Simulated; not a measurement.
## Phonon-limited resistivity of HfInNi in the AlB2 type

Question: is the lattice of HfInNi in the AlB2 type stable, and if so, what are its coupling constant and resistivity?

Main program and level: unnamed code; DFT LDA, scalar-relativistic, plane waves, PAW; PAW set soft_1.

The structure was built from a prototype and need not be the compound's stable phase.

### 1. Starting point

Symmetry: P-6m2, No. 187, hexagonal system. The conventional cell has a = 4.029 Å, b = 4.029 Å, c = 4.230 Å, α = 90.00°, β = 90.00°, γ = 120.00°. Nearest to Hf lie 6 In at 3.14 Å and 6 Ni at 3.14 Å. Nearest to In lie 3 Ni at 2.33 Å and 6 Hf at 3.14 Å. Nearest to Ni lie 3 In at 2.33 Å and 6 Hf at 3.14 Å. Farther neighbours are not listed.

### 2. Relaxation

The structure is brought to rest under this functional.

Contents of input.yaml:

```yaml
crystal:
  lattice:
    - [4.02852, 0.0, 0.0]
    - [-2.01426, 3.4888, 0.0]
    - [0.0, 0.0, 4.22994]
  atoms:
    - { symbol: Hf, position: [0.0, 0.0, 0.0] }
    - { symbol: In, position: [0.33333333, 0.66666667, 0.5] }
    - { symbol: Ni, position: [0.66666667, 0.33333333, 0.5] }
kpoints:
  mp_grid: { grid: [9, 9, 8] }
hamiltonian:
  xc: lda
  pseudopotentials: { kind: paw, paw: { folder: soft_1 }, xc_functional: pbe }
scf:
  occupations: { method: gaussian, width: 0.1 }
output:
  forces: true
  stress: true
  eigenvalues: true
relax:
  adjacent_minimum: "off"
  f_tol: 0.005
  max_steps: 80
  cell: { stress_tol: 0.05 }
```

Started as:

```console
$ dft run input.yaml --threads 4 --pin off --max-ram 12288MiB --backend cpu --events-out ev --progress --plain --runs-dir out
```

Numbers of over 12 decimals in the logs are rounded to 6 here.

What it wrote:

```text
Engine: dft, aarch64-unknown-linux-gnu
Pseudopotentials: kind: paw
Pseudopotential: Hf, paw, valence charge 26, recommended cutoff 420 eV (normal), soft_1/Hf.paw
Pseudopotential: In, paw, valence charge 13, recommended cutoff 420 eV (normal), soft_1/In.paw
Pseudopotential: Ni, paw, valence charge 18, recommended cutoff 420 eV (normal), soft_1/Ni.paw
Functional definition: SPW92
  exchange = slater_x
  correlation = pw_c
Crystal: 3 atoms, lattice volume = 59.451 Å³
Basis set: ecut = 420 eV, 1167 PW (Γ)
Bands: 35, of which v1, the nominal top of the filled ones, is band 29 counted from 1 (28 counted from 0)
Symmetry: 12 space group operations
Space group: P-6m2 (ITA 187), of the structure as read, at distance tolerance 3.9e-5 Å
k-points: 60 of 648 (time reversal used)
Non-local potential: Hf, projectors of the file, l = 0: 3, l = 1: 2, l = 2: 2, l = 3: 3
Non-local potential: In, projectors of the file, l = 0: 2, l = 1: 2, l = 2: 2, l = 3: 1
Non-local potential: Ni, projectors of the file, l = 0: 3, l = 1: 2, l = 2: 3, l = 3: 1
PAW form: soft (Blöchl's): semilocal exchange-correlation on the pseudo side does not see the compensation charge
PAW frozen core: Hf, regenerated for the run's functional, and the local potential with it (the file was generated under x = pbe(κ = 0.804, μ = 0.219515), c = pbe(β = 0.066725))
PAW frozen core: In, regenerated for the run's functional, and the local potential with it (the file was generated under x = pbe(κ = 0.804, μ = 0.219515), c = pbe(β = 0.066725))
PAW frozen core: Ni, regenerated for the run's functional, and the local potential with it (the file was generated under x = pbe(κ = 0.804, μ = 0.219515), c = pbe(β = 0.066725))
PAW one-centre angular grid: Hf, 590 points (default); XC on 64 Gauss nodes
PAW one-centre angular grid: In, 590 points (default); XC on 64 Gauss nodes
PAW one-centre angular grid: Ni, 590 points (default); XC on 64 Gauss nodes
Initial density: superposition of atomic densities (chi_scale 0.1, normalization cell, long waves kept (reshape's long-wave potential 0.00 eV rms))
Initial wavefunctions: pseudopotential atomic-orbital guess
Functional: x = slater, c = lda
SCF iter   1: F=—  HF=-26707.809073 eV  |F-HF|=—  |Δ(HF+E_count)|=         —  Δρ=4.88e-2  dr2=1.25e0  ethr=3.10e-3  ⟨swp⟩=5.7  Hψ=7479  notcnv=0
preconditioner: auto → Kerker (q_TF=auto, 2.709 Å⁻¹)  [metal: Δε(μ)=0.022 eV  Ē_g=14.776 eV  σ=0.100 eV  W_gap=0.12  n_scr=20 (ndim 8)  ℏωp=33.0 eV  f_vac=0.000  D(μ)=2.99/eV (n_scr^D=22)]
SCF iter   2: F=—  HF=-26707.388733 eV  |F-HF|=—  |Δ(HF+E_count)|=   4.20e-1  Δρ=2.25e-2  dr2=4.06e-1  ethr=2.19e-3  ⟨swp⟩=2.0  Hψ=3681  notcnv=0  defer=95
SCF iter   3: F=—  HF=-26707.295572 eV  |F-HF|=—  |Δ(HF+E_count)|=   9.32e-2  Δρ=1.08e-2  dr2=1.08e-1  ethr=7.12e-4  ⟨swp⟩=2.0  Hψ=3529  notcnv=0  defer=95
SCF iter   4: F=—  HF=-26707.288097 eV  |F-HF|=—  |Δ(HF+E_count)|=   7.47e-3  Δρ=5.23e-3  dr2=1.93e-2  ethr=1.90e-4  ⟨swp⟩=2.0  Hψ=3830  notcnv=0  defer=95
SCF iter   5: F=—  HF=-26707.273115 eV  |F-HF|=—  |Δ(HF+E_count)|=   1.50e-2  Δρ=1.13e-3  dr2=8.31e-4  ethr=3.38e-5  ⟨swp⟩=2.0  Hψ=3577  notcnv=0  defer=95
SCF iter   6: F=—  HF=-26707.273284 eV  |F-HF|=—  |Δ(HF+E_count)|=   1.69e-4  Δρ=8.93e-4  dr2=3.88e-4  ethr=1.46e-6  ⟨swp⟩=2.0  Hψ=3711  notcnv=0  defer=95
SCF iter   7: F=—  HF=-26707.273220 eV  |F-HF|=—  |Δ(HF+E_count)|=   6.39e-5  Δρ=3.52e-4  dr2=7.93e-5  ethr=6.81e-7  ⟨swp⟩=2.0  Hψ=3641  notcnv=0  defer=95
SCF iter   8: F=—  HF=-26707.273241 eV  |F-HF|=—  |Δ(HF+E_count)|=   2.12e-5  Δρ=6.76e-5  dr2=5.51e-6  ethr=1.39e-7  ⟨swp⟩=2.0  Hψ=3245  notcnv=0  defer=95
SCF iter   9: F=—  HF=-26707.273239 eV  |F-HF|=—  |Δ(HF+E_count)|=   2.30e-6  Δρ=2.12e-5  dr2=5.31e-7  ethr=9.67e-9  ⟨swp⟩=2.0  Hψ=3377  notcnv=0  defer=95
SCF iter  10: F=—  HF=-26707.273239 eV  |F-HF|=—  |Δ(HF+E_count)|=   2.06e-7  Δρ=1.44e-5  dr2=1.27e-7  ethr=1.75e-10  ⟨swp⟩=10.2  Hψ=10425  notcnv=0
SCF iter  11: F=-26707.273239 eV  HF=-26707.273239 eV  |F-HF|=2.48e-8  |Δ(HF+E_count)|=   2.43e-8  Δρ=6.07e-6  dr2=1.74e-8  ethr=1.75e-10  ⟨swp⟩=4.1  Hψ=7339  notcnv=0
SCF 1 converged in 11 iterations: F = -26707.273239 eV  dr2 = 1.74e-8
  greatest PAW one-centre occupation: 1.001 electrons in one spin orbital (limit 2), on the Ni atom at site 2 (counted from 0), in its partial waves of l = 1
relax step   1: F+E_penalty+E_count = -26707.27323867 eV  Δ(F+E_penalty+E_count) = +0.000e0 eV  max|allowed force component| = 1.141e-16 eV/Å  Δτ_max = 0.0000 Å  P = -6.151 GPa  Ω = 59.451 Å³  (11 SCF iters, dr2 threshold 1.00e-7 eV, accepted)
Crystal: 3 atoms, lattice volume = 56.772 Å³
Basis set: ecut = 420 eV, 1117 PW (Γ)
Initial density: handed on by an earlier stage of this run
Initial wavefunctions: those handed on with the density
iter 1 solved again at ethr=1.19e-4 eV; its pass at ethr=3.10e-3 eV (dr2=6.80e-2 eV) is discarded
SCF iter   1: F=—  HF=-26707.608919 eV  |F-HF|=—  |Δ(HF+E_count)|=         —  Δρ=1.17e-2  dr2=6.70e-2  ethr=1.19e-4  ⟨swp⟩=2.0  Hψ=12827  notcnv=0
preconditioner: auto → Kerker (q_TF=auto, 2.730 Å⁻¹)  [metal: Δε(μ)=0.013 eV  Ē_g=14.906 eV  σ=0.100 eV  W_gap=0.07  n_scr=20 (ndim 8)  ℏωp=33.8 eV  f_vac=0.000  D(μ)=4.47/eV (n_scr^D=58)]
SCF iter   2: F=—  HF=-26707.602867 eV  |F-HF|=—  |Δ(HF+E_count)|=   6.05e-3  Δρ=4.72e-3  dr2=1.41e-2  ethr=1.17e-4  ⟨swp⟩=1.8  Hψ=2612  notcnv=0
SCF iter   3: F=—  HF=-26707.600702 eV  |F-HF|=—  |Δ(HF+E_count)|=   2.16e-3  Δρ=9.62e-4  dr2=9.81e-4  ethr=2.48e-5  ⟨swp⟩=2.1  Hψ=3261  notcnv=0
SCF iter   4: F=—  HF=-26707.600557 eV  |F-HF|=—  |Δ(HF+E_count)|=   1.45e-4  Δρ=5.05e-4  dr2=1.64e-4  ethr=1.72e-6  ⟨swp⟩=2.0  Hψ=3676  notcnv=0
SCF iter   5: F=—  HF=-26707.600450 eV  |F-HF|=—  |Δ(HF+E_count)|=   1.07e-4  Δρ=2.30e-4  dr2=4.33e-5  ethr=2.87e-7  ⟨swp⟩=3.1  Hψ=4075  notcnv=0
SCF iter   6: F=—  HF=-26707.600434 eV  |F-HF|=—  |Δ(HF+E_count)|=   1.61e-5  Δρ=6.75e-5  dr2=4.12e-6  ethr=7.59e-8  ⟨swp⟩=2.0  Hψ=3590  notcnv=0
SCF iter   7: F=—  HF=-26707.600434 eV  |F-HF|=—  |Δ(HF+E_count)|=   3.78e-7  Δρ=5.05e-5  dr2=1.05e-6  ethr=7.23e-9  ⟨swp⟩=2.0  Hψ=3810  notcnv=0
SCF iter   8: F=-26707.600433 eV  HF=-26707.600433 eV  |F-HF|=3.99e-8  |Δ(HF+E_count)|=   1.25e-7  Δρ=1.29e-5  dr2=9.12e-8  ethr=5.26e-10  ⟨swp⟩=7.9  Hψ=11653  notcnv=0
SCF 2 converged in 8 iterations: F = -26707.600433 eV  dr2 = 9.12e-8
[...]
SCF 3 converged in 9 iterations: F = -26707.951836 eV  dr2 = 1.25e-8
relax step   3: F+E_penalty+E_count = -26707.95183616 eV  Δ(F+E_penalty+E_count) = -3.514e-1 eV  max|allowed force component| = 4.626e-17 eV/Å  Δτ_max = 0.0000 Å  P = -3.573 GPa  Ω = 55.555 Å³  energy of the carried Pulay correction = +7.921e-4 eV  (9 SCF iters, dr2 threshold 3.00e-7 eV, accepted)
[... from here on, the SCF cycles and remarks between the steps are left out ...]
relax step   4: F+E_penalty+E_count = -26708.27702001 eV  Δ(F+E_penalty+E_count) = -3.252e-1 eV  max|allowed force component| = 9.483e-17 eV/Å  Δτ_max = 0.0000 Å  P = -1.345 GPa  Ω = 53.437 Å³  energy of the carried Pulay correction = +1.243e-3 eV  (9 SCF iters, dr2 threshold 3.00e-7 eV, accepted)
relax step   5: F+E_penalty+E_count = -26708.57119399 eV  Δ(F+E_penalty+E_count) = -2.942e-1 eV  max|allowed force component| = 2.934e-16 eV/Å  Δτ_max = 0.0000 Å  P = -0.904 GPa  Ω = 52.146 Å³  energy of the carried Pulay correction = +1.533e-3 eV  (9 SCF iters, dr2 threshold 3.00e-7 eV, accepted)
relax step   6: F+E_penalty+E_count = -26708.77377532 eV  Δ(F+E_penalty+E_count) = -2.026e-1 eV  max|allowed force component| = 2.390e-16 eV/Å  Δτ_max = 0.0000 Å  P = +1.130 GPa  Ω = 50.438 Å³  energy of the carried Pulay correction = +1.921e-3 eV  (8 SCF iters, dr2 threshold 3.00e-7 eV, accepted)
relax step   7: F+E_penalty+E_count = -26708.83387365 eV  Δ(F+E_penalty+E_count) = -6.010e-2 eV  max|allowed force component| = 1.573e-16 eV/Å  Δτ_max = 0.0000 Å  P = +1.499 GPa  Ω = 49.475 Å³  energy of the carried Pulay correction = +2.153e-3 eV  (8 SCF iters, dr2 threshold 3.00e-7 eV, accepted)
relax step   8: F+E_penalty+E_count = -26708.84146022 eV  Δ(F+E_penalty+E_count) = -7.587e-3 eV  max|allowed force component| = 2.020e-16 eV/Å  Δτ_max = 0.0000 Å  P = -0.576 GPa  Ω = 50.338 Å³  energy of the carried Pulay correction = +1.957e-3 eV  (8 SCF iters, dr2 threshold 3.00e-7 eV, accepted)
relax step   9: F+E_penalty+E_count = -26708.84191379 eV  Δ(F+E_penalty+E_count) = -4.536e-4 eV  max|allowed force component| = 1.041e-16 eV/Å  Δτ_max = 0.0000 Å  P = -0.007 GPa  Ω = 50.171 Å³  energy of the carried Pulay correction = +1.993e-3 eV  (6 SCF iters, dr2 threshold 3.00e-7 eV, accepted)
relax step  10: F+E_penalty+E_count = -26708.84435436 eV  Δ(F+E_penalty+E_count) = -2.441e-3 eV  max|allowed force component| = 1.172e-16 eV/Å  Δτ_max = 0.0000 Å  P = +0.131 GPa  Ω = 50.171 Å³  stress off target by 2.29e-1 GPa  SCF on the basis re-selected at this cell (its energy is not comparable with the rows above)  (8 SCF iters)
relax step  11: F+E_penalty+E_count = -26708.84441951 eV  Δ(F+E_penalty+E_count) = -6.515e-5 eV  max|allowed force component| = 3.161e-17 eV/Å  Δτ_max = 0.0000 Å  P = +0.005 GPa  Ω = 50.198 Å³  energy of the carried Pulay correction = -7.711e-6 eV  (6 SCF iters, dr2 threshold 1.31e-7 eV, accepted)
iter 1 solved again at ethr=5.15e-8 eV; its pass at ethr=3.10e-3 eV (dr2=2.94e-5 eV) is discarded
SCF iter   1: F=—  HF=-26708.844418 eV  |F-HF|=—  |Δ(HF+E_count)|=         —  Δρ=2.57e-6  dr2=1.42e-9  ethr=5.15e-8  ⟨swp⟩=3.2  Hψ=13691  notcnv=0
eigensolver tolerance schedule: the retry pair's looser diagonalisation over-reported the residual by 20654.61 of it (diagonalisation noise at 0.52 of the residual, at the tolerance the schedule requests for it); recorded, not acted on — ethr = c·dr2/N_el stays at c = 1.0e-1
preconditioner: auto → Kerker (q_TF=auto, 2.787 Å⁻¹)  [metal: Δε(μ)=0.013 eV  Ē_g=15.353 eV  σ=0.100 eV  W_gap=0.07  n_scr=20 (ndim 8)  ℏωp=35.9 eV  f_vac=0.000  D(μ)=2.05/eV (n_scr^D=20)]
SCF iter   2: F=—  HF=-26708.844431 eV  |F-HF|=—  |Δ(HF+E_count)|=   1.30e-5  Δρ=2.87e-6  dr2=3.08e-9  ethr=2.49e-12  ⟨swp⟩=3.5  Hψ=5614  notcnv=0
SCF iter   3: F=—  HF=-26708.844431 eV  |F-HF|=—  |Δ(HF+E_count)|=  1.09e-11  Δρ=1.83e-6  dr2=1.49e-9  ethr=2.49e-12  ⟨swp⟩=1.0  Hψ=2100  notcnv=0
SCF iter   4: F=—  HF=-26708.844431 eV  |F-HF|=—  |Δ(HF+E_count)|=  1.38e-10  Δρ=2.93e-7  dr2=3.31e-11  ethr=2.49e-12  ⟨swp⟩=1.2  Hψ=2114  notcnv=0
iter 5 did not close the SCF: its close was put off for the readings that it lacked (scf_convergence_deferred on its scf_iter line)
SCF iter   5: F=-26708.844431 eV  HF=-26708.844431 eV  |F-HF|=3.64e-11  |Δ(HF+E_count)|=  7.28e-12  Δρ=2.06e-7  dr2=2.97e-11  ethr=1.00e-12  ⟨swp⟩=1.1  Hψ=2104  notcnv=0
SCF iter   6: F=-26708.844431 eV  HF=-26708.844431 eV  |F-HF|=1.46e-11  |Δ(HF+E_count)|=  7.28e-12  Δρ=1.09e-7  dr2=4.59e-12  ethr=1.00e-12  ⟨swp⟩=4.7  Hψ=10096  notcnv=0
SCF 12 converged in 6 iterations: F = -26708.844431 eV  dr2 = 4.59e-12
relax step  12: F+E_penalty+E_count = -26708.84443122 eV  Δ(F+E_penalty+E_count) = -1.171e-5 eV  max|allowed force component| = 1.110e-16 eV/Å  Δτ_max = 0.0000 Å  P = +0.005 GPa  Ω = 50.198 Å³  stress off target by 6.87e-3 GPa  SCF on the basis re-selected at this cell (its energy is not comparable with the rows above)  (6 SCF iters)
basis re-selected at this cell: Δ(F+E_penalty+E_count) = -1.171e-5 eV, ΔP = +0.000 GPa vs the last step (what re-selecting the basis moved, of the pressure what is left beyond the Pulay correction that the steps carried, after the strain that the cell walked since its last selection, with what the two solves' SCF thresholds leave and, on support functions, any second-order correction that the steps lacked; it is no m [...]
SCF converged after 6 iterations
Free energy (F): -26708.844431 eV
Harris-Foulkes:  -26708.844431 eV  (|F-HF|=1.46e-11)
Internal energy: -26708.834200 eV  (E = F + TS)
E sigma→0 (E₀):  -26708.839316 eV
Entropy (-TS):   -0.010231 eV (-3.410 meV/atom)
Fermi energy:    17.206085 eV
--- Per-component energies (eV) ---
  E_band       = -262.756947
  E_kinetic    = 975.402347
  E_local      = -10299.145571  (includes V_loc(G=0)·N_el)
  E_nonlocal   = 289.538099
  E_hartree    = 5105.276723
  E_xc         = -521.665322
  E_vxc        = -494.955883  (∫ρ·V_xc dr)
  E_paw        = -13113.595215  (= ΣΔE_a)
  E_vpaw       = -944.150199  (= ΣTr[D̂ρ^β])
  E_aug_tail   = 0.001015  (compensation charges beyond the density's cutoff)
  E_ewald      = -9147.822020
  E_core_change = 3.175744  (= ΣΔE_core)
  E_smearing   = -0.010231  (= −TS)
  E_closure    = -0.000000  (closes the sum)
  Σ components = -26708.844431   (vs F -26708.844431, Δ=0.00e0)
--- Forces (eV/Å), atoms counted from 1 ---
  atom   1  Hf     0.00000000     0.00000000    -0.00000000
  atom   2  In    -0.00000000     0.00000000    -0.00000000
  atom   3  Ni     0.00000000    -0.00000000     0.00000000
  max |Σ_I F_I| component: 5.55e-17 eV/Å
--- Stress (GPa, compression-positive) ---
        0.006866      -0.000000       0.000000
       -0.000000       0.006866       0.000000
        0.000000       0.000000       0.000253
  P = ⅓ Tr σ = 0.0047 GPa (0.047 kbar)
--- Band table (eV; the first three rows and the last of 60) ---
  k-point 0: bands = [... 25 lower, 15.9255, 16.2138, 16.2138, 16.4928, 20.4773, 21.0818, 21.0818, 22.1531, ... 2 higher]
  k-point 1: bands = [... 25 lower, 15.6947, 16.5901, 16.5901, 16.8890, 19.9989, 19.9989, 20.5838, 22.2489, ... 2 higher]
  k-point 2: bands = [... 25 lower, 15.3875, 17.3779, 17.3779, 17.4503, 18.9352, 18.9352, 20.5052, 21.0526, ... 2 higher]
  k-point 59: bands = [... 25 lower, 15.6149, 16.1871, 16.7953, 16.8721, 16.9810, 19.7248, 21.3067, 21.7078, ... 2 higher]
--- Relaxed structure (10 steps of the walk, 10 accepted, 2 SCFs on fresh bases) ---
  F+E_penalty+E_count = -26708.84443122 eV   max|allowed force component| = 1.110e-16 eV/Å   (the final SCF, on the basis selected at the relaxed cell)
  cell:  # Å, volume = 50.1977 Å³
    - [4.359411, 0, 1.467114869004644e-17]
    - [-2.179706, 3.775361, -7.335574345023222e-18]
    - [1.540468572996245e-17, 0, 3.049986]
  atoms:
    - { symbol: Hf, position: [0, 0, 0] }
    - { symbol: In, position: [0.333333, 0.666667, 0.500000] }
    - { symbol: Ni, position: [0.666667, 0.333333, 0.500000] }
```

It took 58 s on 4 threads of Arm Neoverse V1, shared host; peak memory 0.51 GiB; 3.7 min of CPU time.

This run has no spin polarisation, although Ni can carry a moment.

Step by step:

```
step  energy less that of the first step (eV)  largest force component (eV/Å)  pressure (GPa)  volume (Å³)
   1                                   0.0000                          0.0000           -6.15        59.45
   2                                  -0.3272                          0.0000           -3.23        56.77
   3                                  -0.6786                          0.0000           -3.57        55.56
   4                                  -1.0038                          0.0000           -1.35        53.44
   5                                  -1.2980                          0.0000           -0.90        52.15
   6                                  -1.5005                          0.0000            1.13        50.44
   7                                  -1.5606                          0.0000            1.50        49.47
   8                                  -1.5682                          0.0000           -0.58        50.34
   9                                  -1.5687                          0.0000           -0.01        50.17
 10*                                  -1.5711                          0.0000            0.13        50.17
  11                                  -1.5712                          0.0000            0.00        50.20
 12*                                  -1.5712                          0.0000            0.00        50.20
```

Relaxation steps marked * repeat the geometry before them on a plane-wave basis chosen anew for their cell, so energy and pressure can jump there.

Forces are held to the 12 operations that the run works with; a distortion that breaks them can't arise in this run.

```csv
cell as run,before,after,change
a (Å),4.029,4.359,+8.2 %
b (Å),4.029,4.359,+8.2 %
c (Å),4.230,3.050,-27.9 %
volume (Å³/atom),19.82,16.73,-15.6 %
```

Final coordinates:

```xyz
3
Lattice="4.3594 0.0000 0.0000 -2.1797 3.7754 0.0000 0.0000 0.0000 3.0500" Properties=species:S:1:pos:R:3 pbc="T T T"
Hf    0.0000    0.0000    0.0000
In    0.0000    2.5169    1.5250
Ni    2.1797    1.2585    1.5250
```

Numbers from this step:

```
pressure          : 0.004661 GPa
volume per atom   : 16.73 Å³/atom
metallic on mesh  : yes
gap on the k-mesh : 0 eV
```

The largest force is now zero by symmetry and the largest stress component 0.0069 GPa.

### 3. Relaxation

The relaxation is repeated from the new cell as a check.

input.yaml, the sections that differ from step 2:

```yaml
crystal:
  lattice:
    - [4.3594114287, 0.0, 0.0]
    - [-2.1797057144, 3.7753610428, 0.0]
    - [0.0, 0.0, 3.0499856169]
  atoms:
    - { symbol: Hf, position: [0.0, 0.0, 0.0] }
    - { symbol: In, position: [0.3333333333, 0.6666666667, 0.5] }
    - { symbol: Ni, position: [0.6666666667, 0.3333333333, 0.5] }
kpoints:
  mp_grid: { grid: [9, 9, 10] }
# hamiltonian, scf, output, relax: as in step 2
```

What it wrote:

```text
[the first part of the log is left out]
  E_paw        = -13113.462123  (= ΣΔE_a)
  E_vpaw       = -943.935440  (= ΣTr[D̂ρ^β])
  E_aug_tail   = 0.001022  (compensation charges beyond the density's cutoff)
  E_ewald      = -9163.522353
  E_core_change = 3.175744  (= ΣΔE_core)
  E_smearing   = -0.007518  (= −TS)
  E_closure    = -0.000000  (closes the sum)
  Σ components = -26708.836368   (vs F -26708.836368, Δ=0.00e0)
[...]
--- Stress (GPa, compression-positive) ---
        0.001468      -0.000000       0.000000
        0.000000       0.001468       0.000000
        0.000000       0.000000      -0.003759
  P = ⅓ Tr σ = -0.0003 GPa (-0.003 kbar)
--- Band table (eV; the first three rows and the last of 72) ---
[...]
--- Relaxed structure (5 steps of the walk, 5 accepted, 1 SCFs on fresh bases) ---
[...]
cell:  # Å, volume = 49.9551 Å³
    - [4.382610, 2.902101036239422e-11, 0]
    - [-2.191305, 3.795452, 6.999689068238414e-19]
    - [0, 5.654810424472858e-19, 3.003195]
  atoms:
    - { symbol: Hf, position: [0, 0, 0] }
    - { symbol: In, position: [0.333333, 0.666667, 0.5] }
    - { symbol: Ni, position: [0.666667, 0.333333, 0.5] }
```

Run time: 29 s. Hardware: 4 threads; peak memory 0.5 GiB; 1.9 min of CPU time.

The steps of the relaxation:

```
step  energy less that of the first step (eV)  largest force component (eV/Å)  pressure (GPa)  volume (Å³)
   1                                   0.0000                          0.0000           -0.15        50.20
   2                                  -0.0036                          0.0000            1.08        49.59
   3                                  -0.0035                          0.0000           -0.89        50.22
   4                                  -0.0047                          0.0000           -0.03        49.97
   5                                  -0.0047                          0.0000            0.00        49.96
   6                                  -0.0047                          0.0000            0.00        49.96
```

The log counts 1 steps on a newly chosen plane-wave basis, not all of them marked here; energy and pressure can jump at such steps.

```
conventional cell, symmetrised  before  after  change
                         a (Å)   4.359  4.383  +0.5 %
                         b (Å)   4.359  4.383  +0.5 %
                         c (Å)   3.050  3.003  -1.5 %
              volume (Å³/atom)   16.73  16.65  -0.5 %
```

The relaxed structure:

```xyz
3
Lattice="4.3826 0.0000 0.0000 -2.1913 3.7955 0.0000 0.0000 0.0000 3.0032" Properties=species:S:1:pos:R:3 pbc="T T T"
Hf    0.0000    0.0000    0.0000
In    0.0000    2.5303    1.5016
Ni    2.1913    1.2652    1.5016
```

This step gave:

```
pressure        : -2.74e-4 GPa
volume per atom : 16.65 Å³/atom
```

The largest force is now zero by symmetry and the largest stress component 0.0038 GPa.

(Part 1 of 5 ends here.)

[Logs are printed without paths, hosts, clocks, repeated set-up lines and the standing remarks that a program may print on its own settings, such as how far it seeks lower states.]

[Hosts, paths, dates, database ids (printed as entryN), source tags and the programs' standing remarks are cut or masked in the printed files.]
